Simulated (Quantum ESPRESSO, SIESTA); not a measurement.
## fcc Rh: pressure against volume, fitted and tested on a withheld row

System: fcc Rh, 1 Rh in the cell, space group Fm-3m.

Method: Kohn-Sham DFT, PBEsol, GBRV 1.5 ultrasoft pseudopotentials, plane waves (Quantum ESPRESSO 7.5). Settings shared by all rows: setting pp gbrv-pbesol-1.5, setting xc PBEsol, setting ecut 45, setting ecutrho 270, setting stress on, setting alpha 0.3, setting mix plain, setting width 0.1, setting sym 1, setting ε 1.00e-8, setting k (14, 14, 14), 14×14×14 k-mesh.

Each row is one run; the cell is scaled evenly and the fractional positions agree within 0.0002.

Computed values, one withheld (times on 2 MPI ranks of Arm Neoverse V2, shared host):

```csv
volume (Å³/atom),pressure (GPa),time
12.922,15.83,5 s
13.203,8.34,4.6 s
13.484,1.64,4.5 s
13.765,-4.26,4.5 s
14.045,-9.44,4.5 s
14.326,-14.04,4.6 s
14.607,?,4.6 s
14.888,-21.50,4.7 s
15.169,-24.55,4.7 s
```

Q: What pressure should the row at volume = 14.607 Å³/atom hold? Fit a suitable law to the other rows.

**Law.** The bulk modulus is B = −dP/d ln V, and it changes with volume, so the pressure is fitted as a parabola in u = ln(V/14.045). In symbols, P = c0 + c1 u + c2 u², with pressure in GPa.

**Fit.** Least squares on 8 rows gives c0 = -9.4666, c1 = -246.811 and c2 = 672.809.

```csv
volume (Å³/atom),u,computed,fit,computed − fit
12.922,-0.083335,15.83,15.774,0.056
13.203,-0.061822,8.34,8.363,-0.023
13.484,-0.040763,1.64,1.712,-0.072
13.765,-0.020137,-4.26,-4.224,-0.036
14.045,0,-9.44,-9.467,0.027
14.326,0.01981,-14.04,-14.092,0.052
14.888,0.058289,-21.50,-21.567,0.067
15.169,0.076987,-24.55,-24.480,-0.070
```

At V = 14.045, where u = 0, the slope gives B = −dP/d ln V = 247 GPa. The fit crosses zero pressure at u = -0.035, V = 13.56 Å³/atom.

**Prediction.** At volume = 14.607 Å³/atom, u = 0.039234, so the law predicts -18.114 GPa. The computed value is -18.03 GPa, 0.084 above the prediction (0.5 % of it). The row lies between fitted rows, so this is an interpolation. The miss is 1.6 times the rms residual of the fit, 0.054.

[Logs are printed without paths, hosts, clocks, repeated set-up lines and the standing remarks that a program may print on its own settings, such as how far it seeks lower states.]

[Hosts, paths, dates, database ids (printed as entryN), source tags and the programs' standing remarks are cut or masked in the printed files.]
